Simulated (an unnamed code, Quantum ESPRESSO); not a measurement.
# Zr2CO2 MXene, 1 layer in a field-effect set-up, part 3 of 8

Aim: where the induced charge goes and how the bands change when Zr2CO2 MXene, 1 layer is doped by a gate.

Quantum ESPRESSO 7.5; plane-wave DFT, LDA, GBRV ultrasoft pseudopotentials; geometry by the unnamed code with PAW datasets.

So far. Step 3 (Ground state: neutral sheet, no gate): The run needed 24 iterations to bring the estimated error under 1e-07 Ry.

## (6) Band structure: neutral sheet, no gate

The density is frozen and the levels are solved along a path.

Contents of g0.bands.in:

```
&control
  prefix = 'g0.bands'
  outdir = './out'
  pseudo_dir = './pseudo'
  calculation = 'bands'
  tefield = .true.
  dipfield = .true.
/
&system
  ibrav = 0
  nat = 5
  ntyp = 3
  ecutwfc = 40
  ecutrho = 200
  occupations = 'smearing'
  smearing = 'fd'
  degauss = 0.004
  edir = 3
  emaxpos = 0.20319
  eopreg = 0.01
  eamp = 0.0
  nbnd = 26
/
&electrons
  conv_thr = 1e-07
  mixing_beta = 0.4
  electron_maxstep = 120
  mixing_mode = 'local-TF'
/
ATOMIC_SPECIES
  O   15.9990  o_lda_v1.2.uspp.F.UPF
  Zr  91.2240  zr_lda_v1.uspp.F.UPF
  C   12.0110  c_lda_v1.2.uspp.F.UPF
CELL_PARAMETERS angstrom
  3.30646442790344 0.00000000000000 0.00000000000000
  -1.65323221395172 2.86348219127396 -0.00000000000000
  0.00000000000000 -0.00000000000000 26.95294679560000
ATOMIC_POSITIONS crystal
  O   0.333333333333 0.666666666667 0.414028247338
  Zr  0.666666666667 0.333333333333 0.448126982311
  C   -0.000000000000 -0.000000000000 0.499999872189
  Zr  0.333333333333 0.666666666667 0.551873119833
  O   0.666666666667 0.333333333333 0.585971778329
K_POINTS crystal_b
4
  0.0000000000 0.0000000000 0.0000000000 14
  0.5000000000 0.0000000000 0.0000000000 14
  0.3333333333 0.3333333333 0.0000000000 14
  0.0000000000 0.0000000000 0.0000000000 1
```

Started as:

```sh
cp -r out/g0.save out/g0.bands.save
cp out/g0.xml out/g0.bands.xml
OMP_NUM_THREADS=1 mpirun -n 4 pw.x -nk 4 -in g0.bands.in > g0.bands.out
```

What it wrote:

```text
[banner, memory and clock lines left out]
Program PWSCF v.7.5 starts

          URL

     Presently no symmetry can be used with electric field

     Atomic positions and unit cell read from directory:
     ./out/g0.bands.save/

     G-vector sticks info

     bravais-lattice index     =            0
     lattice parameter (alat)  =       6.2483  a.u.
     unit-cell volume          =    1722.1112 (a.u.)^3
     number of atoms/cell      =            5
     number of atomic types    =            3
     number of electrons       =        40.00
     number of Kohn-Sham states=           26
     kinetic-energy cutoff     =      40.0000  Ry
     charge density cutoff     =     200.0000  Ry
     Exchange-correlation= SLA  PZ   NOGX NOGC
                           (   1   1   0   0   0   0   0)

     celldm(1)=   6.248312  celldm(2)=   0.000000  celldm(3)=   0.000000
     celldm(4)=   0.000000  celldm(5)=   0.000000  celldm(6)=   0.000000

     crystal axes: (cart. coord. in units of alat)
               a(1) = (   1.000000   0.000000   0.000000 )
               a(2) = (  -0.500000   0.866025  -0.000000 )
               a(3) = (   0.000000  -0.000000   8.151591 )

     reciprocal axes: (cart. coord. in units 2 pi/alat)
               b(1) = (  1.000000  0.577350  0.000000 )
               b(2) = ( -0.000000  1.154701  0.000000 )
               b(3) = ( -0.000000  0.000000  0.122675 )

     PseudoPot. # 1 for O  read from file:
     ./pseudo/o_lda_v1.2.uspp.F.UPF
     Pseudo is Ultrasoft + core correction, Zval =  6.0
     Generated by new atomic code, or converted to UPF format
     Using radial grid of  737 points,  5 beta functions with:
                l(1) =   0
                l(2) =   0
                l(3) =   1
                l(4) =   1
                l(5) =   2
     Q(r) pseudized with  8 coefficients,  rinner =    0.900   0.900   0.900
                                                       0.900   0.900

     PseudoPot. # 2 for Zr read from file:
     ./pseudo/zr_lda_v1.uspp.F.UPF
     Pseudo is Ultrasoft + core correction, Zval = 12.0
     Generated by new atomic code, or converted to UPF format
     Using radial grid of  887 points,  6 beta functions with:
                l(1) =   0
                l(2) =   0
                l(3) =   1
                l(4) =   1
                l(5) =   2
                l(6) =   2
     Q(r) pseudized with  6 coefficients,  rinner =    1.200   1.200   1.200
                                                       1.200   1.200

     PseudoPot. # 3 for C  read from file:
     ./pseudo/c_lda_v1.2.uspp.F.UPF
     Pseudo is Ultrasoft + core correction, Zval =  4.0
     Generated by new atomic code, or converted to UPF format
     Using radial grid of  721 points,  4 beta functions with:
                l(1) =   0
                l(2) =   0
                l(3) =   1
                l(4) =   1
     Q(r) pseudized with  8 coefficients,  rinner =    1.100   1.100   1.100

     atomic species   valence    mass     pseudopotential
     O                 6.00    15.99900     O ( 1.00)
     Zr               12.00    91.22400     Zr( 1.00)
     C                 4.00    12.01100     C ( 1.00)

     No symmetry found

   Cartesian axes

     site n.     atom                  positions (alat units)
         1        O      tau(   1) = (  -0.0000000   0.5773503   3.3749891  )
         2        Zr     tau(   2) = (   0.5000000   0.2886751   3.6529480  )
         3        C      tau(   3) = (   0.0000000  -0.0000000   4.0757946  )
         4        Zr     tau(   4) = (  -0.0000000   0.5773503   4.4986441  )
         5        O      tau(   5) = (   0.5000000   0.2886751   4.7766025  )

     number of k points=    43  Fermi-Dirac smearing, width (Ry)=  0.0040
                       cart. coord. in units 2pi/alat
        k(    1) = (   0.0000000   0.0000000   0.0000000), wk =   0.0465116
        k(    2) = (   0.0357143   0.0206197   0.0000000), wk =   0.0465116
        k(    3) = (   0.0714286   0.0412393   0.0000000), wk =   0.0465116
        k(    4) = (   0.1071429   0.0618590   0.0000000), wk =   0.0465116
        k(    5) = (   0.1428571   0.0824786   0.0000000), wk =   0.0465116
        k(    6) = (   0.1785714   0.1030983   0.0000000), wk =   0.0465116
        k(    7) = (   0.2142857   0.1237179   0.0000000), wk =   0.0465116
        k(    8) = (   0.2500000   0.1443376   0.0000000), wk =   0.0465116
        k(    9) = (   0.2857143   0.1649572   0.0000000), wk =   0.0465116
        k(   10) = (   0.3214286   0.1855769   0.0000000), wk =   0.0465116
        k(   11) = (   0.3571429   0.2061965   0.0000000), wk =   0.0465116
        k(   12) = (   0.3928571   0.2268162   0.0000000), wk =   0.0465116
        k(   13) = (   0.4285714   0.2474358   0.0000000), wk =   0.0465116
        k(   14) = (   0.4642857   0.2680555   0.0000000), wk =   0.0465116
        k(   15) = (   0.5000000   0.2886751   0.0000000), wk =   0.0465116
        k(   16) = (   0.4880952   0.3092948   0.0000000), wk =   0.0465116
        k(   17) = (   0.4761905   0.3299144   0.0000000), wk =   0.0465116
        k(   18) = (   0.4642857   0.3505341   0.0000000), wk =   0.0465116
        k(   19) = (   0.4523810   0.3711537   0.0000000), wk =   0.0465116
        k(   20) = (   0.4404762   0.3917734   0.0000000), wk =   0.0465116
        k(   21) = (   0.4285714   0.4123930   0.0000000), wk =   0.0465116
        k(   22) = (   0.4166667   0.4330127   0.0000000), wk =   0.0465116
        k(   23) = (   0.4047619   0.4536324   0.0000000), wk =   0.0465116
        k(   24) = (   0.3928571   0.4742520   0.0000000), wk =   0.0465116
        k(   25) = (   0.3809524   0.4948717   0.0000000), wk =   0.0465116
        k(   26) = (   0.3690476   0.5154913   0.0000000), wk =   0.0465116
        k(   27) = (   0.3571429   0.5361110   0.0000000), wk =   0.0465116
        k(   28) = (   0.3452381   0.5567306   0.0000000), wk =   0.0465116
        k(   29) = (   0.3333333   0.5773503   0.0000000), wk =   0.0465116
        k(   30) = (   0.3095238   0.5361110   0.0000000), wk =   0.0465116
        k(   31) = (   0.2857143   0.4948717   0.0000000), wk =   0.0465116
        k(   32) = (   0.2619048   0.4536324   0.0000000), wk =   0.0465116
        k(   33) = (   0.2380952   0.4123930   0.0000000), wk =   0.0465116
        k(   34) = (   0.2142857   0.3711537   0.0000000), wk =   0.0465116
        k(   35) = (   0.1904762   0.3299144   0.0000000), wk =   0.0465116
        k(   36) = (   0.1666667   0.2886751   0.0000000), wk =   0.0465116
        k(   37) = (   0.1428571   0.2474358   0.0000000), wk =   0.0465116
        k(   38) = (   0.1190476   0.2061965   0.0000000), wk =   0.0465116
[...]
k = 0.4643 0.3505 0.0000 (  7358 PWs)   bands (ev):

   -49.7001 -49.6876 -28.5302 -28.4464 -27.8854 -27.8321 -27.7502 -27.7485
   -18.5829 -18.5468  -9.9379  -6.7628  -6.1326  -5.3442  -5.2245  -4.7378
    -4.6333  -3.9280  -2.5145  -2.4034  -0.0528   1.9196   2.5411   2.9353
     3.1113   3.4341

          k = 0.4524 0.3712 0.0000 (  7360 PWs)   bands (ev):

   -49.6991 -49.6872 -28.5196 -28.4383 -27.8813 -27.8547 -27.7688 -27.7498
   -18.5741 -18.5404  -9.9446  -6.6996  -6.1110  -5.2995  -5.2672  -4.7506
    -4.6397  -3.9067  -2.5463  -2.5427   0.0708   1.9240   2.4455   2.8824
     3.1229   3.4509

          k = 0.4405 0.3918 0.0000 (  7366 PWs)   bands (ev):

   -49.6979 -49.6866 -28.5062 -28.4284 -27.8818 -27.8764 -27.7934 -27.7502
   -18.5636 -18.5328  -9.9520  -6.6201  -6.0825  -5.3160  -5.2482  -4.7686
    -4.6490  -3.8791  -2.7005  -2.5841   0.2035   1.9310   2.3391   2.8276
     3.1365   3.4659

          k = 0.4286 0.4124 0.0000 (  7358 PWs)   bands (ev):

   -49.6965 -49.6860 -28.4903 -28.4168 -27.9125 -27.8711 -27.8209 -27.7515
   -18.5520 -18.5245  -9.9596  -6.5259  -6.0472  -5.3680  -5.1936  -4.7935
    -4.6611  -3.8454  -2.8550  -2.6402   0.3367   1.9397   2.2288   2.7748
     3.1530   3.4787

          k = 0.4167 0.4330 0.0000 (  7354 PWs)   bands (ev):

   -49.6950 -49.6853 -28.4721 -28.4039 -27.9459 -27.8696 -27.8462 -27.7537
   -18.5400 -18.5161  -9.9666  -6.4191  -6.0060  -5.4200  -5.1393  -4.8272
    -4.6759  -3.8057  -3.0000  -2.7118   0.4640   1.9478   2.1206   2.7275
     3.1735   3.4891

          k = 0.4048 0.4536 0.0000 (  7346 PWs)   bands (ev):

   -49.6933 -49.6847 -28.4521 -28.3904 -27.9808 -27.8904 -27.8497 -27.7567
   -18.5280 -18.5078  -9.9725  -6.3024  -5.9604  -5.4694  -5.0889  -4.8719
    -4.6929  -3.7604  -3.1270  -2.7980   0.5802   1.9516   2.0201   2.6884
     3.1990   3.4969

          k = 0.3929 0.4743 0.0000 (  7330 PWs)   bands (ev):

   -49.6917 -49.6841 -28.4307 -28.3770 -28.0161 -27.9206 -27.8427 -27.7607
   -18.5167 -18.5003  -9.9768  -6.1796  -5.9123  -5.5131  -5.0489  -4.9251
    -4.7116  -3.7100  -3.2296  -2.8965   0.6815   1.9320   1.9474   2.6595
     3.2297   3.5015

          k = 0.3810 0.4949 0.0000 (  7330 PWs)   bands (ev):

   -49.6900 -49.6837 -28.4088 -28.3645 -28.0502 -27.9501 -27.8340 -27.7655
   -18.5066 -18.4939  -9.9794  -6.0566  -5.8641  -5.5474  -5.0534  -4.9545
    -4.7316  -3.6552  -3.3045  -3.0035   0.7650   1.8608   1.9330   2.6410
     3.2654   3.5018

          k = 0.3690 0.5155 0.0000 (  7304 PWs)   bands (ev):

   -49.6885 -49.6835 -28.3874 -28.3542 -28.0813 -27.9758 -27.8246 -27.7714
   -18.4980 -18.4889  -9.9802  -5.9434  -5.8186  -5.5652  -5.1289  -4.9314
    -4.7526  -3.5967  -3.3522  -3.1142   0.8287   1.8105   1.9085   2.6314
     3.3050   3.4962

          k = 0.3571 0.5361 0.0000 (  7312 PWs)   bands (ev):

   -49.6871 -49.6835 -28.3684 -28.3471 -28.1069 -27.9958 -27.8149 -27.7782
   -18.4913 -18.4855  -9.9797  -5.8574  -5.7792  -5.5532  -5.2276  -4.8976
    -4.7751  -3.5354  -3.3772  -3.2221   0.8721   1.7840   1.8765   2.6276
     3.3468   3.4830

          k = 0.3452 0.5567 0.0000 (  7314 PWs)   bands (ev):

   -49.6860 -49.6837 -28.3540 -28.3444 -28.1242 -28.0083 -27.8051 -27.7862
   -18.4868 -18.4838  -9.9786  -5.8143  -5.7501  -5.5007  -5.3302  -4.8631
    -4.8001  -3.4728  -3.3858  -3.3196   0.8960   1.7826   1.8409   2.6267
     3.3884   3.4606

          k = 0.3333 0.5774 0.0000 (  7314 PWs)   bands (ev):

   -49.6855 -49.6839 -28.3470 -28.3455 -28.1303 -28.0125 -27.7959 -27.7946
   -18.4849 -18.4837  -9.9780  -5.8046  -5.7381  -5.4227  -5.4225  -4.8297
    -4.8296  -3.4236  -3.3847  -3.3844   0.9033   1.8050   1.8060   2.6267
     3.4275   3.4285

          k = 0.3095 0.5361 0.0000 (  7306 PWs)   bands (ev):

   -49.6873 -49.6835 -28.3594 -28.3502 -28.1083 -27.9978 -27.8170 -27.7766
   -18.4906 -18.4861  -9.9834  -5.8195  -5.7996  -5.5181  -5.2791  -4.9091
    -4.7711  -3.4895  -3.3745  -3.2686   0.8815   1.7476   1.9105   2.6261
     3.3325   3.4947

          k = 0.2857 0.4949 0.0000 (  7312 PWs)   bands (ev):

   -49.6915 -49.6841 -28.3734 -28.3609 -28.0578 -27.9619 -27.8436 -27.7599
   -18.5039 -18.4964 -10.0071  -5.9153  -5.8453  -5.5175  -5.2399  -4.9844
    -4.7368  -3.4590  -3.3743  -3.1300   0.8308   1.7176   2.0598   2.6233
     3.2086   3.5425

          k = 0.2619 0.4536 0.0000 (  7342 PWs)   bands (ev):

   -49.6977 -49.6864 -28.3760 -28.3588 -27.9968 -27.9156 -27.8748 -27.7461
   -18.5233 -18.5144 -10.0581  -5.9850  -5.8816  -5.4889  -5.3534  -4.9857
    -4.7428  -3.3895  -3.3569  -2.9806   0.7634   1.7156   2.2042   2.6038
     3.0936   3.5684

          k = 0.2381 0.4124 0.0000 (  7350 PWs)   bands (ev):

   -49.7058 -49.6906 -28.3602 -28.3357 -27.9341 -27.9102 -27.8661 -27.7354
   -18.5482 -18.5394 -10.1376  -5.9906  -5.9400  -5.5101  -5.4390  -4.9757
    -4.7964  -3.4142  -3.2317  -2.8157   0.6839   1.7298   2.3068   2.5321
     3.0437   3.5500

          k = 0.2143 0.3712 0.0000 (  7360 PWs)   bands (ev):

   -49.7155 -49.6964 -28.3237 -28.2893 -27.9493 -27.8731 -27.8182 -27.7273
   -18.5782 -18.5715 -10.2378  -6.0285  -5.9533  -5.6385  -5.3614  -4.9994
    -4.8886  -3.4378  -3.0989  -2.6372   0.5952   1.7372   2.3641   2.4212
     3.0579   3.4509

          k = 0.1905 0.3299 0.0000 (  7362 PWs)   bands (ev):

   -49.7267 -49.7038 -28.2674 -28.2207 -27.9902 -27.8170 -27.7765 -27.7190
   -18.6134 -18.6111 -10.3451  -6.1320  -5.9087  -5.7311  -5.2785  -5.0716
    -4.9794  -3.4428  -2.9501  -2.4524   0.5055   1.6986   2.3456   2.3920
     3.0719   3.2633

          k = 0.1667 0.2887 0.0000 (  7378 PWs)   bands (ev):

   -49.7386 -49.7122 -28.1948 -28.1335 -28.0316 -27.7669 -27.7500 -27.7021
   -18.6594 -18.6533 -10.4448  -6.2220  -5.8828  -5.8048  -5.3008  -5.1930
    -4.9686  -3.3953  -2.7732  -2.2730   0.4313   1.5920   2.3420   2.3927
     3.0159   3.0358

          k = 0.1429 0.2474 0.0000 (  7355 PWs)   bands (ev):

   -49.7509 -49.7212 -28.1123 -28.0751 -28.0298 -27.7397 -27.7235 -27.6742
   -18.7154 -18.6983 -10.5256  -6.2810  -5.8846  -5.8700  -5.4164  -5.3514
    -4.9086  -3.2460  -2.5626  -2.1185   0.3929   1.4467   2.3290   2.3612
     2.7659   2.9436

          k = 0.1190 0.2062 0.0000 (  7373 PWs)   bands (ev):

   -49.7628 -49.7302 -28.1121 -28.0288 -27.9233 -27.7320 -27.6872 -27.6456
   -18.7778 -18.7466 -10.5810  -6.3072  -5.9259  -5.9147  -5.5342  -5.5254
    -4.9156  -2.9662  -2.3273  -2.0093   0.4062   1.2956   2.1309   2.3196
     2.5907   2.8560

          k = 0.0952 0.1650 0.0000 (  7367 PWs)   bands (ev):

   -49.7736 -49.7386 -28.1460 -27.9568 -27.8175 -27.7166 -27.6580 -27.6213
   -18.8425 -18.7956 -10.6108  -6.3130  -5.9668  -5.9655  -5.6881  -5.6264
    -4.9953  -2.5780  -2.1347  -1.9094   0.4757   1.1449   1.8284   2.2053
     2.4676   2.8350

          k = 0.0714 0.1237 0.0000 (  7385 PWs)   bands (ev):

   -49.7828 -49.7459 -28.1743 -27.9078 -27.7224 -27.6877 -27.6356 -27.6022
   -18.9039 -18.8414 -10.6196  -6.3199  -6.0241  -5.9934  -5.8019  -5.6925
    -5.1112  -2.1328  -2.1306  -1.6864   0.5891   0.9829   1.4989   2.1016
     2.3377   2.8674

          k = 0.0476 0.0825 0.0000 (  7377 PWs)   bands (ev):

   -49.7897 -49.7514 -28.1954 -27.8828 -27.6510 -27.6472 -27.6191 -27.5889
   -18.9549 -18.8790 -10.6157  -6.3390  -6.0694  -6.0393  -5.8259  -5.7405
    -5.2247  -2.2246  -1.6814  -1.4318   0.7020   0.8125   1.2006   2.0452
     2.1955   2.9369

          k = 0.0238 0.0412 0.0000 (  7391 PWs)   bands (ev):

   -49.7941 -49.7549 -28.2085 -27.8727 -27.6208 -27.6132 -27.5950 -27.5813
   -18.9888 -18.9039 -10.6085  -6.3611  -6.0948  -6.0853  -5.8002  -5.7729
    -5.3055  -2.3154  -1.3116  -1.2332   0.6701   0.6866   1.0686   2.0210
     2.0691   3.0140

          k = 0.0000 0.0000 0.0000 (  7375 PWs)   bands (ev):

   -49.7956 -49.7561 -28.2130 -27.8701 -27.6093 -27.6093 -27.5790 -27.5790
   -19.0007 -18.9126 -10.6051  -6.3706  -6.1023  -6.1023  -5.7851  -5.7851
    -5.3344  -2.3522  -1.1558  -1.1558   0.6122   0.6122   1.0784   2.0143
     2.0143   3.0485

     XML data file, pseudopotentials, collected wavefunctions

[key lines of the parts left out:]
Dipole field         -0.0000 Ry au,
```

This step gave:

```
valence top, on the run's zero       : -1.156 eV
conduction bottom, on the run's zero : -0.2512 eV
gap by band count                    : 0.9046 eV
```

Band numbers count within the set of bands kept for display. The electronic bands at the labelled points (eV, zero at the highest filled level of the SCF mesh; v1 is the highest filled band, c1 the lowest empty one):

```
  point     v4     v3     v2     v1    c1    c2    c3    c4
      Γ  -4.18  -1.19   0.00   0.00  1.77  1.77  2.24  3.17
halfway  -3.74  -2.25  -1.06  -1.00  1.24  3.01  3.09  3.82
      M  -3.47  -2.80  -1.33  -1.02  0.91  3.08  3.85  4.18
halfway  -3.52  -2.65  -1.84  -1.55  1.62  3.11  3.28  3.89
      K  -3.67  -2.27  -2.23  -2.23  2.06  2.96  2.96  3.79
halfway  -3.81  -2.24  -1.61  -1.11  1.59  2.75  3.50  3.55
      Γ  -4.18  -1.19   0.00   0.00  1.77  1.77  2.24  3.17
```

Along this path the valence top lies at Γ and the conduction bottom at M.

(Part 3 of 8 ends here.)

[Logs are printed without paths, hosts, clocks, repeated set-up lines and the standing remarks that a program may print on its own settings, such as how far it seeks lower states.]

[Hosts, paths, dates, database ids (printed as entryN), source tags and the programs' standing remarks are cut or masked in the printed files.]

[Maps of the electrostatic potential energy from the unnamed code leave out the sawtooth potential of an applied field or a dipole correction, so their vacuum need not be flat; planar profiles and work functions include it.]
